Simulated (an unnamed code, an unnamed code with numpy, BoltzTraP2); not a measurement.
## NaTlI2 (invented, alpha-NaFeO2 type): |S| of holes against n = N_ionised, fitted and tested on a withheld row

System: NaTlI2 (invented, alpha-NaFeO2 type), 1 Na, 1 Tl and 2 I in the cell, space group R-3m. Cell as run: a = 8.118, b = 8.118, c = 8.118 Å, angles 32.6, 32.6, 32.6°, 4 atoms. From the study “What limits the mobility in NaTlI2 (invented, alpha-NaFeO2 type)”.

Method: DFT LDA, scalar-relativistic, plane waves, PAW (unnamed code). Settings shared by all rows: cutoff 420 eV. The relaxation-time mobilities include in-scattering, computed again from the inputs after a first pass without it. The continuum model cannot tell whether a carrier traps itself on a few atoms, as holes do in many halides and oxides. Two models stand side by side: the polaron model dresses the carrier and counts polar modes alone, while the relaxation-time model keeps the bare mass and adds acoustic and impurity scattering, so their mobilities need not agree. Hellwarth's formula also reads low where kT is well under the phonon energy, by about 3kT/2ħω. These are closed-form models on parabolic, isotropic bands, good for trends.

Parabolic valleys; elastic rates added, polar scattering with in-scattering (Rode's ladder).

The table, with one value held back:

```tsv
n = N_ionised (cm⁻³)	|S| of holes (μV/K)
1.000e15	1051
1.000e16	?
1.000e17	656
1.000e18	462
1.000e19	273
1.000e20	106
```

Q: Fit the rows given and predict the |S| of holes at n = N_ionised = 1.000e16 cm⁻³.

**Law.** For a non-degenerate semiconductor the Seebeck coefficient moves by (k/e) ln 10 = 198 μV/K for each decade of carriers, a straight line in log10 n. Only rows with |S| over 200 μV/K (a picked bound, near the onset of degeneracy) and past any maximum of |S| are used. In symbols, S = c0 + c1 log10 n, with |S| of holes in μV/K.

**Fit.** Least squares on 4 rows: the means are 17.25 for log10 n and 610.5 for the value; the sums about the means are Sxx = 8.75 and Sxy = -1704.5. So c1 = Sxy/Sxx = -194.8 and c0 = 610.5 − c1 × 17.25 = 3970.8.

```tsv
n = N_ionised (cm⁻³)	log10 n	computed	fit	computed − fit
1.000e15	15	1051	1048.8	2.2
1.000e17	17	656	659.2	-3.2
1.000e18	18	462	464.4	-2.4
1.000e19	19	273	269.6	3.4
```

The slope is -195 μV/K a decade, 98 % of the non-degenerate 198.

**Prediction.** At n = N_ionised = 1.000e16 cm⁻³, log10 n = 16, so the law predicts 854.0 μV/K. The computed value is 852 μV/K, 2.0 below the prediction (0.2 % of it). The row lies between fitted rows, so this is an interpolation. The miss is smaller than the rms residual of the fit, 2.8.

Wall times in the study that this comes from, which may hold more runs than are used here (LDA, NaTlI2, 4 atoms), all on 2 threads of Intel Xeon 6975P-C (Granite Rapids), shared host:

| program | run | k-mesh | cutoff | dense mesh | runs | wall time |
| --- | --- | --- | --- | --- | --- | --- |
| unnamed code | SCF | 6×6×6 | 420 eV | – | 3 | 2.2 to 6 s each |
| unnamed code | cell relaxation | 6×6×6 | 420 eV | – | 1 | 23 s |
| unnamed code | cell relaxation | 9×9×9 | 420 eV | – | 2 | 12 to 16 s each |
| unnamed code | SCF, dense-mesh levels and bands, from a saved state | 9×9×9 | 420 eV | 18×18×18 | 1 | 30 s |
| unnamed code | SCF and states at listed k-points, from a saved state | 9×9×9 | 420 eV | – | 3 | 5.8 to 17 s each |
| BoltzTraP2 | BoltzTraP2 interpolation and integration | – | – | 18×18×18 | 1 | 6.8 s |
| unnamed code | relaxation of atoms and states at listed k-points | 6×6×6 | 420 eV | – | 6 | 5 to 10 s each |
| unnamed code | DFPT phonons | 9×9×9 | 420 eV | – | 1 | 8.3 min |

[Launcher and loader lines and one remark on files are left out of these logs.]

[Logs are printed without paths, hosts, clocks, repeated set-up lines and the standing remarks that a program may print on its own settings, such as how far it seeks lower states.]

[Hosts, paths, dates, database ids (printed as entryN), source tags and the programs' standing remarks are cut or masked in the printed files.]
